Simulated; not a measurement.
# SiC (model cell, started as CsCl type): phonons and vibrational spectra

How does SiC (model cell, started as CsCl type) vibrate, and is this structure a minimum?

Main program and level: unnamed code; DFT PBEsol, scalar-relativistic, plane waves, norm-conserving pseudopotentials.

The structure was built from a prototype and need not be the compound's stable phase.

## Step 1: The structure

Symmetry: Pm-3m, No. 221, cubic system. Conventional cell: a = 2.282 Å, b = 2.282 Å, c = 2.282 Å, α = 90.00°, β = 90.00°, γ = 90.00°. Si has 8 C at 1.98 Å and 6 Si at 2.28 Å nearest. Nearest to C lie 8 Si at 1.98 Å. Farther neighbours are not listed.

## Step 2: Rough relaxation

The start is far from rest, so a relaxation with loose tolerances brings it close first.

Input file input.yaml:

```yaml
crystal:
  lattice:
    - [2.28169, 0.0, 0.0]
    - [0.0, 2.28169, 0.0]
    - [0.0, 0.0, 2.28169]
  atoms:
    - { symbol: Si, position: [0.0, 0.0, 0.0] }
    - { symbol: C, position: [0.5, 0.5, 0.5] }
kpoints:
  mp_grid: { grid: [8, 8, 8] }
hamiltonian:
  xc: pbesol
  pseudopotentials: { kind: nc }
scf:
  occupations: { method: gaussian, width: 0.1 }
output:
  forces: true
  stress: true
  eigenvalues: true
relax:
  adjacent_minimum: "off"
  f_tol: 0.05
  max_steps: 80
  cell: { stress_tol: 0.5 }
```

Launch:

```sh
$ dft run input.yaml --threads 4 --pin off --max-ram 10240MiB --backend cpu --events-out ev --progress --plain --runs-dir out
```

Numbers of over 12 decimals in the logs are rounded to 6 here.

The log of the run:

```text
The last accepted step is kept in <dir> (removed where the run ends without a failure and the disk answers)
Engine: dft, aarch64-unknown-linux-gnu
Pseudopotentials: kind: nc
Pseudopotential: Si, nc, valence charge 4, recommended cutoff 489.804952 eV (normal), Si.nc.paw (PseudoDojo's, or run here from an input of PseudoDojo's: the run reads no file of this project's for it)
[...]
--- Relaxed structure (6 steps of the walk, 6 accepted, 2 SCFs on fresh bases) ---
  F+E_penalty+E_count = -275.11321875 eV   max|allowed force component| = 7.330e-30 eV/Å   (the final SCF, on the basis selected at the relaxed cell)
  cell:  # Å, volume = 17.9853 Å³
    - [2.620026, 0, 0]
    - [0, 2.620026, 0]
    - [0, 0, 2.620026]
  atoms:
    - { symbol: Si, position: [0, 0, 0] }
    - { symbol: C, position: [0.500000, 0.500000, 0.500000] }
[key lines of the parts left out:]
SCF converged after 2 iterations
Free energy (F): -275.113219 eV
Fermi energy:    13.089952 eV
P = ⅓ Tr σ = 0.1037 GPa (1.037 kbar)
```

It took 3 s on 4 threads of Arm Neoverse V1, shared host; peak memory 0.29 GiB.

Step by step:

```
step  energy less that of the first step (eV)  largest force component (eV/Å)  pressure (GPa)  volume (Å³)
   1                                   0.0000                          0.0000          188.54        11.88
   2                                  -1.4014                          0.0000          100.79        13.47
   3                                  -2.2198                          0.0000           38.97        15.44
   4                                  -2.4763                          0.0000            2.22        17.66
   5                                  -2.4775                          0.0000           -0.08        17.86
  6*                                  -2.5048                          0.0000            1.40        17.86
   7                                  -2.5053                          0.0000            0.10        17.99
  8*                                  -2.5054                          0.0000            0.10        17.99
```

Relaxation steps marked * repeat the geometry before them on a plane-wave basis chosen anew for their cell, so energy and pressure can jump there.

Forces are held to the 48 operations that the run works with; a distortion that breaks them can't arise in this run.

```
     cell as run  before  after   change
           a (Å)   2.282  2.620  +14.8 %
           b (Å)   2.282  2.620  +14.8 %
           c (Å)   2.282  2.620  +14.8 %
volume (Å³/atom)    5.94   8.99  +51.4 %
```

The relaxed structure:

```cif
data_structure
_symmetry_space_group_name_H-M 'P 1'
_symmetry_Int_Tables_number 1
_cell_length_a 2.6200
_cell_length_b 2.6200
_cell_length_c 2.6200
_cell_angle_alpha 90.000
_cell_angle_beta 90.000
_cell_angle_gamma 90.000
_cell_volume 17.99
loop_
_atom_site_label
_atom_site_type_symbol
_atom_site_fract_x
_atom_site_fract_y
_atom_site_fract_z
_atom_site_occupancy
Si1 Si 0.00000 0.00000 0.00000 1
C2 C 0.50000 0.50000 0.50000 1
```

This step gave:

```
pressure          : 0.1037 GPa
volume per atom   : 8.993 Å³
gap on the k-mesh : 0 eV
```

In this step the volume went from 5.94 to 8.99 Å³/atom.

## Step 3: Relaxation

The cell and atoms are relaxed, since residual forces and stress would shift the frequencies.

input.yaml, the sections that differ from step 2:

```yaml
crystal:
  lattice:
    - [2.6200255659, 0.0, 0.0]
    - [0.0, 2.6200255659, 0.0]
    - [0.0, 0.0, 2.6200255659]
  atoms:
    - { symbol: Si, position: [0.0, 0.0, 0.0] }
    - { symbol: C, position: [0.5, 0.5, 0.5] }
kpoints:
  mp_grid: { grid: [16, 16, 16] }
relax:
  adjacent_minimum: "off"
  f_tol: 0.005
  max_steps: 80
  cell: { stress_tol: 0.05 }
# hamiltonian, scf, output: as in step 2
```

The log of the run:

```text
[...]
Crystal: 2 atoms, lattice volume = 17.985 Å³
Basis set: ecut = 1115.666836 eV, 1503 PW (Γ), exchange–correlation on 60×60×60 points (8 copies of the dense FFT grid, shifted against one another)
Bands: 8, of which v1, the nominal top of the filled ones, is band 4 counted from 1 (3 counted from 0)
Symmetry: 48 space group operations
[...]
k-points: 165 of 4096
[...]
-0.000000       0.000000       0.004089
  P = ⅓ Tr σ = 0.0041 GPa (0.041 kbar)
--- Band table (eV; the first three rows and the last of 165) ---
[...]
--- Relaxed structure (3 steps of the walk, 3 accepted, 1 SCFs on fresh bases) ---
[...]
cell:  # Å, volume = 18.0344 Å³
    - [2.622410, 0, 0.0]
    - [0, 2.622410, 0]
    - [0.0, 0, 2.622410]
  atoms:
    - { symbol: Si, position: [0, 0, 0] }
    - { symbol: C, position: [0.5, 0.5, 0.5] }
[key lines of the parts left out:]
SCF converged after 4 iterations
Free energy (F): -275.095161 eV
Fermi energy:    13.062143 eV
```

It took 5.9 s on 4 threads; peak memory 0.39 GiB.

Little changed from the start: no atom moved by 0.005 Å and no cell edge by 0.1 %.

Numbers from this step:

```yaml
pressure: 0.004089 GPa
volume_per_atom: 9.017 Å³
```

In this step the volume went from 8.99 to 9.02 Å³/atom.

## Step 4: Relaxing to small forces for the phonons

Phonons need a cell at rest on their own settings, so the relaxation is repeated with tight tolerances on forces and stress, using the mesh and the filling of the phonon run that follows.

input.yaml, the sections that differ from step 3:

```yaml
crystal:
  lattice:
    - [2.6224102767, 0.0, 0.0]
    - [0.0, 2.6224102767, 0.0]
    - [0.0, 0.0, 2.6224102767]
  atoms:
    - { symbol: Si, position: [0.0, 0.0, 0.0] }
    - { symbol: C, position: [0.5, 0.5, 0.5] }
scf:
  occupations: { method: methfessel_paxton, width: 0.2 }
relax:
  adjacent_minimum: "off"
  f_tol: 0.001
  max_steps: 60
  cell: { stress_tol: 0.01 }
# kpoints, hamiltonian, output: as in step 3
```

The log of the run:

```text
[...]
Crystal: 2 atoms, lattice volume = 18.034 Å³
Basis set: ecut = 1115.666836 eV, 1551 PW (Γ), exchange–correlation on 60×60×60 points (8 copies of the dense FFT grid, shifted against one another)
Bands: 8, of which v1, the nominal top of the filled ones, is band 4 counted from 1 (3 counted from 0)
Symmetry: 48 space group operations
[...]
k-points: 165 of 4096
[...]
P = ⅓ Tr σ = -0.0087 GPa (-0.087 kbar)
--- Band table (eV; the first three rows and the last of 165) ---
[...]
--- Relaxed structure (1 steps of the walk, 1 accepted, 1 SCFs on fresh bases) ---
[...]
cell:  # Å, volume = 18.0344 Å³
    - [2.6224102767, 0.0, 0.0]
    - [0.0, 2.6224102767, 0.0]
    - [0.0, 0.0, 2.6224102767]
  atoms:
    - { symbol: Si, position: [0.0, 0.0, 0.0] }
    - { symbol: C, position: [0.5, 0.5, 0.5] }
[key lines of the parts left out:]
SCF converged after 5 iterations
Free energy (F): -275.093223 eV
Fermi energy:    13.064412 eV
```

Wall time 3.4 s (4 threads); peak memory 0.39 GiB; 13 s of CPU time.

Little changed from the start: no atom moved by 0.005 Å and no cell edge by 0.1 %.

Numbers from this step:

| Quantity | Value |
| --- | --- |
| pressure | -0.008686 GPa |

The forces vanish by symmetry and the pressure is -0.009 GPa, within the tolerances set. The cell now holds 9.02 Å³/atom.

## Step 5: Modes at Γ

The zone centre comes first: it holds the modes that light can see, as far as symmetry allows. No field response is asked, since the mesh shows no gap.

Edit input.yaml of step 4 so:

```diff
@@ -16,9 +16,4 @@
 output:
-  forces: true
-  stress: true
   eigenvalues: true
-relax:
-  adjacent_minimum: "off"
-  f_tol: 0.001
-  max_steps: 60
-  cell: { stress_tol: 0.01 }
+phonons:
+  method: dfpt
```

The log of the run:

```text
[...]
Crystal: 2 atoms, lattice volume = 18.034 Å³
Basis set: ecut = 1115.666836 eV, 1551 PW (Γ), exchange–correlation on 60×60×60 points (8 copies of the dense FFT grid, shifted against one another)
Bands: 8, of which v1, the nominal top of the filled ones, is band 4 counted from 1 (3 counted from 0)
Symmetry: 48 space group operations
k-points: 405 of 4096 (irreducible under 8 space group operations, time reversal used)
[...]
SCF iter   1: F=—  HF=-275.370357 eV  |F-HF|=—  |Δ(HF+E_count)|=         —  Δρ=6.21e-2  dr2=9.84e-1  ethr=3.10e-3  ⟨swp⟩=5.2  Hψ=23655  notcnv=0
[...]
SCF iter   2: F=—  HF=-275.155556 eV  |F-HF|=—  |Δ(HF+E_count)|=   2.15e-1  S|Δr|=    0.00e0  Δρ=3.51e-2  dr2=2.23e-1  ethr=3.10e-3  ⟨swp⟩=5.4  Hψ=40776  notcnv=0
automatic band count: the SCF goes on with 12 bands, as 8 were too few: they end inside the smearing window of the response
SCF iter   3: F=—  HF=-275.095750 eV  |F-HF|=—  |Δ(HF+E_count)|=   5.98e-2  S|Δr|=    0.00e0  Δρ=9.32e-3  dr2=8.59e-3  ethr=2.78e-3  ⟨swp⟩=1.5  Hψ=8612  notcnv=0  defer=347
[...]
SCF iter   8: F=-275.093223 eV  HF=-275.093223 eV  |F-HF|=1.14e-13  |Δ(HF+E_count)|=  5.34e-12  S|Δr|=    0.00e0  Δρ=5.67e-8  dr2=2.41e-13  ethr=1.00e-12  ⟨swp⟩=10.0  Hψ=23276  notcnv=0
SCF 1 converged in 8 iterations: F = -275.093223 eV  dr2 = 2.41e-13
DFPT response loops at Γ: preconditioner auto → Kerker (q_TF=auto, 2.383 Å⁻¹) (partly filled bands, converged f_vac=0.000); β = 1.00, the filter's whole step (`scf.mixing.beta` (0.50) is not read by the response loops under this deck's `scf.mixing.preconditioner`; to damp them name `kerker` or `kerker_dos`, under which they read `scf.mixing.beta`, and type it under 1.00, their step now; both keys bind the ground state too); Broyden in place of MSR1
SCF converged after 8 iterations
[...]
Free energy (F): -275.093223 eV
[...]
Internal energy: -275.092049 eV  (E = F + TS)
E sigma→0 (E₀):  -275.092929 eV
Entropy (-TS):   -0.001173 eV (-0.587 meV/atom)
Fermi energy:    13.064412 eV
[...]
--- Band table (eV; the first three rows and the last of 405) ---
  k-point 0: bands = [-4.7257, 11.9113, 11.9113, 11.9113, 14.8586, 17.9244, 17.9244, 26.0528, ... 4 higher]
  k-point 1: bands = [-4.6493, 11.1151, 11.9668, 11.9668, 15.1663, 18.0013, 18.4862, 25.8531, ... 4 higher]
  k-point 2: bands = [-4.4204, 9.5365, 12.1306, 12.1306, 15.5807, 18.2304, 19.7869, 25.2822, ... 4 higher]
  k-point 404: bands = [6.1278, 8.5139, 8.5139, 8.5139, 11.4442, 11.4442, 11.4442, 13.9515, ... 4 higher]
--- Phonons (Γ-DFPT): 2 representative perturbations + reference, on 405 of 4096 k-points (Σ response iterations 6) ---
  k mesh reduced under 8 symmetry operations, with k and −k counted as one. Each operation leaves every solved perturbation unchanged. A smaller set is not used because it would not reduce the number of displacements times k-points to solve
  ASR residual: 1.662e-5 → 0.000e0 eV/Å²; symmetrization residual: 1.290e-6 eV/Å²
  ASR residual per site (eV/Å²): 1.55e-5 1.66e-5
  Γ frequencies (cm⁻¹): -343.03 -343.03 -343.03 0.00 0.00 0.00
  non-analytic LO–TO correction: not included (Born effective charges unavailable; polar crystals: no LO–TO splitting at Γ)
```

The job ended after 14 s (4 threads; peak memory 0.95 GiB).

The column dr2 measures how far the density is from self-consistency, as an energy; F and HF (Harris–Foulkes) agree once it is small.

This step gave:

```yaml
sum_rule_residual_before_enforcement: 1.66e-5 eV/Å²
point_group: m-3m
highest_optical_mode_at_the_zone_centre_no_lo_to_term: -343.0 cm⁻¹
lowest_optical_zone_centre_mode: -343.0 cm⁻¹
```

Patterns of degenerate modes are one choice out of their space. Modes at Γ, with each element's share of the kinetic energy (negative means imaginary):

```
mode  frequency (cm⁻¹)  symmetry  Si %  C %
   1            -343.0       T1u    30   70
   2            -343.0       T1u    30   70
   3            -343.0       T1u    30   70
   4               0.0  acoustic    70   30
   5               0.0  acoustic    70   30
   6               0.0  acoustic    70   30
```

Displacements in mode 3 (-343.0 cm⁻¹), the largest set to 1:
```
Si1  0.00  0.00 -0.43
C2   0.00  0.00  1.00
```

Before it was imposed, the acoustic sum rule was missed by 1.7e-5 eV/Å². Small misses are needed for a sound result but don't prove that mesh and cutoff are converged. The lowest optical mode is imaginary, 343.0i cm⁻¹, so the energy falls along it.

(Part 1 of 2 ends here.)

[Logs are printed without paths, hosts, clocks, repeated set-up lines and the standing remarks that a program may print on its own settings, such as how far it seeks lower states.]

[Hosts, paths, dates, database ids (printed as entryN), source tags and the programs' standing remarks are cut or masked in the printed files.]
